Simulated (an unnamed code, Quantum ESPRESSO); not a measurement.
# Y2CO2 MXene, 1 layer: response to a perpendicular field, part 3 of 6

How does Y2CO2 MXene, 1 layer respond to a gate-like field without added charge?

Quantum ESPRESSO 7.5; plane-wave DFT, PBE, SG15 norm-conserving pseudopotentials; geometry and cross-check by the unnamed code with PAW datasets.

So far. Step 3 (Ground state: no field): The run needed 15 iterations to bring the estimated error under 1e-09 Ry; the largest force on any atom, held or free, is 0.01 eV/Å. Step 4 (Potential by pp.x): The vacuum is flat to 0.1 meV/Å, so its level is well defined. Inside the slab the curve depends on the local part of the pseudopotentials; only the vacuum level has a meaning of its own.

## 5. Band structure: no field

A bands run reads the converged density and follows the path given under K_POINTS.

The input, f0.bands.in:

```
&control
  prefix = 'f0.bands'
  outdir = './out'
  pseudo_dir = './pseudo'
  calculation = 'bands'
  tefield = .true.
  dipfield = .true.
/
&system
  ibrav = 0
  nat = 5
  ntyp = 3
  ecutwfc = 60
  ecutrho = 240
  occupations = 'smearing'
  smearing = 'fd'
  degauss = 0.004
  edir = 3
  emaxpos = 0.97
  eopreg = 0.04
  eamp = 0.0
  nbnd = 25
/
&electrons
  conv_thr = 1e-07
  mixing_beta = 0.4
  electron_maxstep = 120
  mixing_mode = 'local-TF'
/
ATOMIC_SPECIES
  O   15.9990  O_ONCV_PBE-1.2.upf
  Y   88.9058  Y_ONCV_PBE-1.2.upf
  C   12.0110  C_ONCV_PBE-1.2.upf
CELL_PARAMETERS angstrom
  3.52582275334369 0.00000000000000 0.00000000000000
  -1.76291137667184 3.05345207363683 0.00000000000000
  0.00000000000000 0.00000000000000 22.26263295350000
ATOMIC_POSITIONS crystal
  O   0.333333333333 0.666666666667 0.386371732002
  Y   0.666666666667 0.333333333333 0.419894165939
  C   0.000000000000 -0.000000000000 0.499999997882
  Y   0.333333333333 0.666666666667 0.580105834093
  O   0.666666666667 0.333333333333 0.613628270085
K_POINTS crystal_b
4
  0.0000000000 0.0000000000 0.0000000000 14
  0.5000000000 0.0000000000 0.0000000000 14
  0.3333333333 0.3333333333 0.0000000000 14
  0.0000000000 0.0000000000 0.0000000000 1
```

On the command line:

```console
cp -r out/f0.save out/f0.bands.save
cp out/f0.xml out/f0.bands.xml
OMP_NUM_THREADS=1 mpirun -n 4 pw.x -nk 4 -in f0.bands.in > f0.bands.out
```

Log:

```text
[banner, memory and clock lines left out]
Program PWSCF v.7.5 starts

          URL

     Presently no symmetry can be used with electric field

     Atomic positions and unit cell read from directory:
     ./out/f0.bands.save/

     G-vector sticks info

     bravais-lattice index     =            0
     lattice parameter (alat)  =       6.6628  a.u.
     unit-cell volume          =    1617.4271 (a.u.)^3
     number of atoms/cell      =            5
     number of atomic types    =            3
     number of electrons       =        38.00
     number of Kohn-Sham states=           25
     kinetic-energy cutoff     =      60.0000  Ry
     charge density cutoff     =     240.0000  Ry
     Exchange-correlation= PBE
                           (   1   4   3   4   0   0   0)

     celldm(1)=   6.662839  celldm(2)=   0.000000  celldm(3)=   0.000000
     celldm(4)=   0.000000  celldm(5)=   0.000000  celldm(6)=   0.000000

     crystal axes: (cart. coord. in units of alat)
               a(1) = (   1.000000   0.000000   0.000000 )
               a(2) = (  -0.500000   0.866025   0.000000 )
               a(3) = (   0.000000   0.000000   6.314167 )

     reciprocal axes: (cart. coord. in units 2 pi/alat)
               b(1) = (  1.000000  0.577350 -0.000000 )
               b(2) = (  0.000000  1.154701  0.000000 )
               b(3) = (  0.000000 -0.000000  0.158374 )

     PseudoPot. # 1 for O  read from file:
     ./pseudo/O_ONCV_PBE-1.2.upf
     Pseudo is Norm-conserving, Zval =  6.0
     Generated using ONCVPSP code by D. R. Hamann
     Using radial grid of  602 points,  4 beta functions with:
                l(1) =   0
                l(2) =   0
                l(3) =   1
                l(4) =   1

     PseudoPot. # 2 for Y  read from file:
     ./pseudo/Y_ONCV_PBE-1.2.upf
     Pseudo is Norm-conserving, Zval = 11.0
     Generated using ONCVPSP code by D. R. Hamann
     Using radial grid of  602 points,  6 beta functions with:
                l(1) =   0
                l(2) =   0
                l(3) =   1
                l(4) =   1
                l(5) =   2
                l(6) =   2

     PseudoPot. # 3 for C  read from file:
     ./pseudo/C_ONCV_PBE-1.2.upf
     Pseudo is Norm-conserving, Zval =  4.0
     Generated using ONCVPSP code by D. R. Hamann
     Using radial grid of  602 points,  4 beta functions with:
                l(1) =   0
                l(2) =   0
                l(3) =   1
                l(4) =   1

     atomic species   valence    mass     pseudopotential
     O                 6.00    15.99900     O ( 1.00)
     Y                11.00    88.90580     Y ( 1.00)
     C                 4.00    12.01100     C ( 1.00)

     No symmetry found

   Cartesian axes

     site n.     atom                  positions (alat units)
         1        O      tau(   1) = (  -0.0000000   0.5773503   2.4396156  )
         2        Y      tau(   2) = (   0.5000000   0.2886751   2.6512818  )
         3        C      tau(   3) = (   0.0000000   0.0000000   3.1570834  )
         4        Y      tau(   4) = (  -0.0000000   0.5773503   3.6628850  )
         5        O      tau(   5) = (   0.5000000   0.2886751   3.8745512  )

     number of k points=    43  Fermi-Dirac smearing, width (Ry)=  0.0040
                       cart. coord. in units 2pi/alat
        k(    1) = (   0.0000000   0.0000000   0.0000000), wk =   0.0465116
        k(    2) = (   0.0357143   0.0206197   0.0000000), wk =   0.0465116
        k(    3) = (   0.0714286   0.0412393   0.0000000), wk =   0.0465116
        k(    4) = (   0.1071429   0.0618590   0.0000000), wk =   0.0465116
        k(    5) = (   0.1428571   0.0824786   0.0000000), wk =   0.0465116
        k(    6) = (   0.1785714   0.1030983   0.0000000), wk =   0.0465116
        k(    7) = (   0.2142857   0.1237179   0.0000000), wk =   0.0465116
        k(    8) = (   0.2500000   0.1443376   0.0000000), wk =   0.0465116
        k(    9) = (   0.2857143   0.1649572   0.0000000), wk =   0.0465116
        k(   10) = (   0.3214286   0.1855769   0.0000000), wk =   0.0465116
        k(   11) = (   0.3571429   0.2061965   0.0000000), wk =   0.0465116
        k(   12) = (   0.3928571   0.2268162   0.0000000), wk =   0.0465116
        k(   13) = (   0.4285714   0.2474358   0.0000000), wk =   0.0465116
        k(   14) = (   0.4642857   0.2680555   0.0000000), wk =   0.0465116
        k(   15) = (   0.5000000   0.2886751   0.0000000), wk =   0.0465116
        k(   16) = (   0.4880952   0.3092948   0.0000000), wk =   0.0465116
        k(   17) = (   0.4761905   0.3299144   0.0000000), wk =   0.0465116
        k(   18) = (   0.4642857   0.3505341   0.0000000), wk =   0.0465116
        k(   19) = (   0.4523810   0.3711537   0.0000000), wk =   0.0465116
        k(   20) = (   0.4404762   0.3917734   0.0000000), wk =   0.0465116
        k(   21) = (   0.4285714   0.4123930   0.0000000), wk =   0.0465116
        k(   22) = (   0.4166667   0.4330127   0.0000000), wk =   0.0465116
        k(   23) = (   0.4047619   0.4536324   0.0000000), wk =   0.0465116
        k(   24) = (   0.3928571   0.4742520   0.0000000), wk =   0.0465116
        k(   25) = (   0.3809524   0.4948717   0.0000000), wk =   0.0465116
        k(   26) = (   0.3690476   0.5154913   0.0000000), wk =   0.0465116
        k(   27) = (   0.3571429   0.5361110   0.0000000), wk =   0.0465116
        k(   28) = (   0.3452381   0.5567306   0.0000000), wk =   0.0465116
        k(   29) = (   0.3333333   0.5773503   0.0000000), wk =   0.0465116
        k(   30) = (   0.3095238   0.5361110   0.0000000), wk =   0.0465116
        k(   31) = (   0.2857143   0.4948717   0.0000000), wk =   0.0465116
        k(   32) = (   0.2619048   0.4536324   0.0000000), wk =   0.0465116
        k(   33) = (   0.2380952   0.4123930   0.0000000), wk =   0.0465116
        k(   34) = (   0.2142857   0.3711537   0.0000000), wk =   0.0465116
        k(   35) = (   0.1904762   0.3299144   0.0000000), wk =   0.0465116
        k(   36) = (   0.1666667   0.2886751   0.0000000), wk =   0.0465116
        k(   37) = (   0.1428571   0.2474358   0.0000000), wk =   0.0465116
        k(   38) = (   0.1190476   0.2061965   0.0000000), wk =   0.0465116
        k(   39) = (   0.0952381   0.1649572   0.0000000), wk =   0.0465116
        k(   40) = (   0.0714286   0.1237179   0.0000000), wk =   0.0465116
        k(   41) = (   0.0476190   0.0824786   0.0000000), wk =   0.0465116
        k(   42) = (   0.0238095   0.0412393   0.0000000), wk =   0.0465116
        k(   43) = (   0.0000000   0.0000000   0.0000000), wk =   0.0465116

     Dense  grid:   101763 G-vectors     FFT dimensions: (  36,  36, 216)

     The potential is recalculated from file :
[...]
-41.5775 -41.5755 -22.6957 -22.6711 -21.7378 -21.6940 -21.6440 -21.6272
   -16.6609 -16.6401  -9.0143  -4.4490  -4.0726  -3.2317  -3.1814  -2.9348
    -2.7554  -2.2603  -1.4337  -0.7327   3.0911   4.2143   4.3045   4.7464
     5.3786

          k = 0.4643 0.3505 0.0000 ( 12724 PWs)   bands (ev):

   -41.5770 -41.5750 -22.6904 -22.6665 -21.7364 -21.6954 -21.6592 -21.6434
   -16.6506 -16.6308  -9.0128  -4.4146  -4.0415  -3.2290  -3.1987  -2.9396
    -2.7771  -2.2468  -1.4335  -0.7976   3.1269   4.1758   4.2937   4.7357
     5.3091

          k = 0.4524 0.3712 0.0000 ( 12730 PWs)   bands (ev):

   -41.5762 -41.5743 -22.6832 -22.6605 -21.7346 -21.7014 -21.6756 -21.6646
   -16.6372 -16.6188  -9.0107  -4.3673  -3.9993  -3.2257  -3.2220  -2.9465
    -2.8078  -2.2279  -1.4358  -0.8810   3.1659   4.1279   4.2783   4.7216
     5.2465

          k = 0.4405 0.3918 0.0000 ( 12718 PWs)   bands (ev):

   -41.5754 -41.5736 -22.6745 -22.6532 -21.7330 -21.7199 -21.6895 -21.6838
   -16.6210 -16.6045  -9.0079  -4.3075  -3.9467  -3.2480  -3.2216  -2.9558
    -2.8470  -2.2030  -1.4425  -0.9774   3.1993   4.0757   4.2606   4.7040
     5.2014

          k = 0.4286 0.4124 0.0000 ( 12722 PWs)   bands (ev):

   -41.5744 -41.5727 -22.6646 -22.6451 -21.7479 -21.7352 -21.7131 -21.6858
   -16.6035 -16.5889  -9.0043  -4.2365  -3.8853  -3.2760  -3.2183  -2.9679
    -2.8950  -2.1724  -1.4554  -1.0811   3.2185   4.0236   4.2455   4.6824
     5.1778

          k = 0.4167 0.4330 0.0000 ( 12714 PWs)   bands (ev):

   -41.5733 -41.5717 -22.6540 -22.6366 -21.7792 -21.7556 -21.7198 -21.6864
   -16.5850 -16.5727  -8.9998  -4.1553  -3.8165  -3.3043  -3.2149  -2.9821
    -2.9512  -2.1359  -1.4758  -1.1866   3.2183   3.9762   4.2383   4.6560
     5.1746

          k = 0.4048 0.4536 0.0000 ( 12694 PWs)   bands (ev):

   -41.5722 -41.5708 -22.6433 -22.6283 -21.8112 -21.7845 -21.7177 -21.6867
   -16.5667 -16.5567  -8.9946  -4.0656  -3.7419  -3.3311  -3.2122  -3.0153
    -2.9986  -2.0936  -1.5045  -1.2896   3.1985   3.9363   4.2422   4.6245
     5.1867

          k = 0.3929 0.4743 0.0000 ( 12704 PWs)   bands (ev):

   -41.5710 -41.5698 -22.6331 -22.6207 -21.8418 -21.8130 -21.7142 -21.6870
   -16.5499 -16.5419  -8.9889  -3.9696  -3.6650  -3.3566  -3.2122  -3.0860
    -3.0182  -2.0458  -1.5409  -1.3867   3.1636   3.9056   4.2566   4.5879
     5.2080

          k = 0.3810 0.4949 0.0000 ( 12698 PWs)   bands (ev):

   -41.5700 -41.5690 -22.6240 -22.6143 -21.8693 -21.8387 -21.7102 -21.6876
   -16.5348 -16.5288  -8.9829  -3.8690  -3.5882  -3.3801  -3.2131  -3.1611
    -3.0396  -1.9925  -1.5833  -1.4755   3.1217   3.8847   4.2787   4.5471
     5.2323

          k = 0.3690 0.5155 0.0000 ( 12706 PWs)   bands (ev):

   -41.5690 -41.5683 -22.6166 -22.6096 -21.8922 -21.8600 -21.7062 -21.6886
   -16.5223 -16.5181  -8.9771  -3.7667  -3.5170  -3.4014  -3.2433  -3.2094
    -3.0637  -1.9346  -1.6288  -1.5547   3.0804   3.8726   4.3050   4.5039
     5.2546

          k = 0.3571 0.5361 0.0000 ( 12696 PWs)   bands (ev):

   -41.5683 -41.5677 -22.6112 -22.6068 -21.9093 -21.8758 -21.7023 -21.6901
   -16.5127 -16.5101  -8.9720  -3.6657  -3.4588  -3.4204  -3.3199  -3.2045
    -3.0902  -1.8722  -1.6734  -1.6241   3.0464   3.8676   4.3332   4.4609
     5.2717

          k = 0.3452 0.5567 0.0000 ( 12708 PWs)   bands (ev):

   -41.5677 -41.5674 -22.6079 -22.6058 -21.9197 -21.8854 -21.6985 -21.6922
   -16.5068 -16.5055  -8.9684  -3.5697  -3.4381  -3.4340  -3.3829  -3.1873
    -3.1211  -1.8067  -1.7128  -1.6842   3.0243   3.8670   4.3616   4.4214
     5.2822

          k = 0.3333 0.5774 0.0000 ( 12714 PWs)   bands (ev):

   -41.5675 -41.5674 -22.6063 -22.6063 -21.9232 -21.8886 -21.6951 -21.6950
   -16.5044 -16.5043  -8.9671  -3.4854  -3.4854  -3.4520  -3.3894  -3.1558
    -3.1558  -1.7437  -1.7360  -1.7359   3.0168   3.8675   4.3892   4.3893
     5.2869

          k = 0.3095 0.5361 0.0000 ( 12690 PWs)   bands (ev):

   -41.5684 -41.5678 -22.6083 -22.6051 -21.9104 -21.8768 -21.7032 -21.6896
   -16.5125 -16.5107  -8.9742  -3.6068  -3.4936  -3.4096  -3.3592  -3.2176
    -3.0796  -1.8183  -1.7513  -1.5947   3.0456   3.8603   4.3607   4.4411
     5.2755

          k = 0.2857 0.4949 0.0000 ( 12692 PWs)   bands (ev):

   -41.5709 -41.5698 -22.6047 -22.5994 -21.8767 -21.8457 -21.7147 -21.6864
   -16.5352 -16.5321  -8.9993  -3.6892  -3.5355  -3.4523  -3.4335  -3.1611
    -3.0317  -1.8779  -1.6872  -1.4502   3.1162   3.8361   4.3858   4.4873
     5.2367

          k = 0.2619 0.4536 0.0000 ( 12656 PWs)   bands (ev):

   -41.5752 -41.5734 -22.5876 -22.5804 -21.8302 -21.8024 -21.7292 -21.6857
   -16.5711 -16.5674  -9.0457  -3.7250  -3.6333  -3.5367  -3.4941  -3.0890
    -3.0318  -1.9154  -1.5646  -1.3085   3.1925   3.8103   4.4445   4.5252
     5.1537

          k = 0.2381 0.4124 0.0000 ( 12668 PWs)   bands (ev):

   -41.5812 -41.5787 -22.5513 -22.5421 -21.7831 -21.7543 -21.7410 -21.6863
   -16.6200 -16.6162  -9.1130  -3.8056  -3.7329  -3.5837  -3.5163  -3.0768
    -3.0533  -1.9305  -1.4110  -1.1717   3.2414   3.7991   4.5050   4.5488
     5.0266

          k = 0.2143 0.3712 0.0000 ( 12670 PWs)   bands (ev):

   -41.5888 -41.5857 -22.4933 -22.4816 -21.7786 -21.7152 -21.7110 -21.6787
   -16.6809 -16.6775  -9.1965  -3.9769  -3.7455  -3.6230  -3.5059  -3.1439
    -3.0611  -1.9167  -1.2498  -1.0359   3.2550   3.8056   4.5350   4.5521
     4.8833

          k = 0.1905 0.3299 0.0000 ( 12664 PWs)   bands (ev):

   -41.5977 -41.5940 -22.4141 -22.4000 -21.7969 -21.7085 -21.6604 -21.6416
   -16.7531 -16.7508  -9.2885  -4.1247  -3.7778  -3.6628  -3.4987  -3.1959
    -3.1128  -1.8563  -1.1052  -0.8906   3.2477   3.8218   4.4970   4.5286
     4.7776

          k = 0.1667 0.2887 0.0000 ( 12672 PWs)   bands (ev):

   -41.6075 -41.6032 -22.3178 -22.3024 -21.8130 -21.7108 -21.6123 -21.5983
   -16.8363 -16.8359  -9.3806  -4.2368  -3.8222  -3.7081  -3.5450  -3.2126
    -3.2038  -1.7222  -1.0009  -0.7255   3.2393   3.8371   4.3828   4.4643
     4.7421

          k = 0.1429 0.2474 0.0000 ( 12682 PWs)   bands (ev):

   -41.6177 -41.6128 -22.2125 -22.2005 -21.8167 -21.7084 -21.5700 -21.5590
   -16.9326 -16.9278  -9.4652  -4.3062  -3.8731  -3.7603  -3.6275  -3.3196
    -3.2318  -1.4975  -0.9498  -0.5442   3.2451   3.8503   4.2446   4.3420
     4.7411

          k = 0.1190 0.2062 0.0000 ( 12666 PWs)   bands (ev):

   -41.6276 -41.6222 -22.1165 -22.1115 -21.7910 -21.6929 -21.5344 -21.5256
   -17.0366 -17.0257  -9.5371  -4.3296  -3.9266  -3.8212  -3.7158  -3.4429
    -3.2749  -1.1919  -0.9550  -0.3588   3.2718   3.8694   4.1185   4.1628
     4.7356

          k = 0.0952 0.1650 0.0000 ( 12679 PWs)   bands (ev):

   -41.6367 -41.6309 -22.0717 -22.0319 -21.7223 -21.6545 -21.5057 -21.4987
   -17.1434 -17.1249  -9.5935  -4.3101  -3.9796  -3.8917  -3.7988  -3.5604
    -3.3320  -1.0125  -0.8354  -0.1818   3.3154   3.8911   3.9578   4.0285
     4.5665

          k = 0.0714 0.1237 0.0000 ( 12685 PWs)   bands (ev):

   -41.6445 -41.6384 -22.0593 -21.9840 -21.6276 -21.5930 -21.4839 -21.4781
   -17.2443 -17.2175  -9.6342  -4.2527  -4.0259  -3.9644  -3.8727  -3.6657
    -3.3871  -1.1057  -0.4660  -0.0258   3.3600   3.7688   3.8832   4.0043
     4.3828

          k = 0.0476 0.0825 0.0000 ( 12695 PWs)   bands (ev):

   -41.6505 -41.6441 -22.0602 -21.9615 -21.5377 -21.5258 -21.4687 -21.4636
   -17.3286 -17.2944  -9.6608  -4.1679  -4.0604  -4.0288  -3.9335  -3.7622
    -3.4293  -1.2071  -0.1313   0.0962   3.3738   3.6381   3.8535   4.0233
     4.2141

          k = 0.0238 0.0412 0.0000 ( 12713 PWs)   bands (ev):

   -41.6542 -41.6477 -22.0636 -21.9526 -21.4754 -21.4748 -21.4597 -21.4551
   -17.3852 -17.3458  -9.6755  -4.0814  -4.0730  -4.0686  -3.9740  -3.8569
    -3.4556  -1.2855   0.1108   0.1742   3.3425   3.5820   3.8320   4.0450
     4.0951

          k = 0.0000 0.0000 0.0000 ( 12697 PWs)   bands (ev):

   -41.6555 -41.6489 -22.0651 -21.9504 -21.4568 -21.4568 -21.4523 -21.4523
   -17.4050 -17.3637  -9.6802  -4.0881  -4.0881  -3.9879  -3.9879  -3.9332
    -3.4638  -1.3145   0.2011   0.2011   3.3211   3.5673   3.8246   4.0543
     4.0543

     XML data file, pseudopotentials, collected wavefunctions

[key lines of the parts left out:]
Dipole field         -0.0000 Ry au,
```

This step gave:

- valence top, on the run's zero: 0.2011 eV

Band numbers count within the set of bands kept for display. Electronic bands along the path, in eV, zero at the Fermi level; # counts the bands kept:

```csv
point,#6,#7,#8,#9,#10,#11,#12,#13
Γ,-2.93,-2.46,-0.32,1.20,1.20,4.32,4.57,4.82
halfway,-2.40,-2.17,-0.60,0.02,0.61,4.13,4.95,5.09
M,-1.93,-1.74,-1.27,-0.44,0.32,4.06,5.25,5.31
halfway,-1.98,-1.95,-1.14,-0.48,-0.19,4.22,4.98,5.24
K,-2.16,-2.16,-0.74,-0.74,-0.74,4.02,4.87,5.39
halfway,-2.21,-2.20,-0.72,0.00,0.27,4.24,4.84,5.38
Γ,-2.93,-2.46,-0.32,1.20,1.20,4.32,4.57,4.82
```

By band count these two levels touch or overlap: there is no gap, and they are no band edges.

## 6. Ground state: field 0.1 V/Å

eamp is the field in Hartree atomic units (1 a.u. = 51.42 V/Å). With dipfield on, it is the field in the vacuum beside an isolated sheet. The run starts from the density of the one before.

The input, f1.in:

```
&control
  prefix = 'f1'
  outdir = './out'
  pseudo_dir = './pseudo'
  calculation = 'scf'
  tprnfor = .true.
  tefield = .true.
  dipfield = .true.
/
&system
  ibrav = 0
  nat = 5
  ntyp = 3
  ecutwfc = 60
  ecutrho = 240
  occupations = 'smearing'
  smearing = 'fd'
  degauss = 0.004
  edir = 3
  emaxpos = 0.97
  eopreg = 0.04
  eamp = 0.00194469
/
&electrons
  conv_thr = 1e-09
  mixing_beta = 0.4
  electron_maxstep = 120
  mixing_mode = 'plain'
  startingpot = 'file'
/
ATOMIC_SPECIES
  O   15.9990  O_ONCV_PBE-1.2.upf
  Y   88.9058  Y_ONCV_PBE-1.2.upf
  C   12.0110  C_ONCV_PBE-1.2.upf
CELL_PARAMETERS angstrom
  3.52582275334369 0.00000000000000 0.00000000000000
  -1.76291137667184 3.05345207363683 0.00000000000000
  0.00000000000000 0.00000000000000 22.26263295350000
ATOMIC_POSITIONS crystal
  O   0.333333333333 0.666666666667 0.386371732002
  Y   0.666666666667 0.333333333333 0.419894165939
  C   0.000000000000 -0.000000000000 0.499999997882
  Y   0.333333333333 0.666666666667 0.580105834093
  O   0.666666666667 0.333333333333 0.613628270085
K_POINTS automatic
  12 12 1 0 0 0
```

On the command line:

```console
cp -r out/f0.save out/f1.save
OMP_NUM_THREADS=1 mpirun -n 4 pw.x -nk 4 -in f1.in > f1.out
```

Log:

```text
[banner, memory and clock lines left out]
Program PWSCF v.7.5 starts
[...]
number of electrons       =        38.00
     number of Kohn-Sham states=           23
     kinetic-energy cutoff     =      60.0000  Ry
     charge density cutoff     =     240.0000  Ry
[...]
number of k points=    74  Fermi-Dirac smearing, width (Ry)=  0.0040
[...]
Dense  grid:   101763 G-vectors     FFT dimensions: (  36,  36, 216)
     The initial density is read from file :
[...]
Starting wfcs are random
[...]
estimated scf accuracy    <       0.00474011 Ry
[...]
estimated scf accuracy    <       0.01705522 Ry
[...]
estimated scf accuracy    <       0.00005716 Ry
[...]
estimated scf accuracy    <       0.00001262 Ry
[...]
estimated scf accuracy    <       0.00000207 Ry
[...]
estimated scf accuracy    <       0.00000022 Ry
[...]
estimated scf accuracy    <       0.00000002 Ry
[...]
estimated scf accuracy    <       0.00000003 Ry
[...]
Computed dipole along edir(3) :
        Dipole                0.0670 Ry au,          0.1703 Debye
        Dipole field          0.0005 Ry au,
        E field amplitude [Ha a.u.]:  1.9447E-03
        Potential amp.        0.1150 Ry
        Total length         40.3875 bohr
[...]
the Fermi energy is    -0.9828 ev
!    total energy              =    -229.97630191 Ry
     estimated scf accuracy    <          3.7E-10 Ry
     smearing contrib. (-TS)   =      -0.00294342 Ry
     internal energy E=F+TS    =    -229.97335850 Ry
[...]
one-electron contribution =   -1623.24103369 Ry
     hartree contribution      =     815.43447675 Ry
     xc contribution           =     -37.77317957 Ry
     ewald contribution        =     615.60660377 Ry
     electric field correction =      -0.00022576 Ry
     convergence has been achieved in   9 iterations
[...]
Total force =     0.003829     Total SCF correction =     0.000065
[...]
```

Read from the output:

| Quantity | Value |
| --- | --- |
| free energy | -3128.9870 eV |
| energy at zero smearing | -3128.9670 eV |
| Fermi energy | -0.9828 eV |
| dipole along the normal | 0.03546 e·Å |
| valence top, on the run's zero | 0.2167 eV |
| conduction bottom, on the run's zero | -1.711 eV |

By band count these two levels touch or overlap: there is no gap, and they are no band edges.

The dipole goes from -0.0000 to 0.0355 e Å, 0.3546 e Å per V/Å.

## 7. Electrostatic potential

The input, f1.pot.in:

```
&inputpp
  prefix = 'f1'
  outdir = './out'
  filplot = 'f1.pot.dat'
  plot_num = 11
/
```

On the command line:

```console
OMP_NUM_THREADS=1 mpirun -n 4 pp.x -in f1.pot.in > f1.pot.out
```

This step gave:

| Quantity | Value |
| --- | --- |
| slope of the potential above | 0.1001 eV/Å |
| upper vacuum line continued to the top atoms, over the Fermi level | 5.672 eV |
| slope of the potential below | 0.09991 eV/Å |
| lower vacuum line continued to the bottom atoms, over the Fermi level | 5.762 eV |

The slope in the vacuum is 0.100 eV/Å for an applied 0.10 V/Å, as it should be.

(Part 3 of 6 ends here.)

[Logs are printed without paths, hosts, clocks, repeated set-up lines and the standing remarks that a program may print on its own settings, such as how far it seeks lower states.]

[Hosts, paths, dates, database ids (printed as entryN), source tags and the programs' standing remarks are cut or masked in the printed files.]

[Maps of the electrostatic potential energy from the unnamed code leave out the sawtooth potential of an applied field or a dipole correction, so their vacuum need not be flat; planar profiles and work functions include it.]
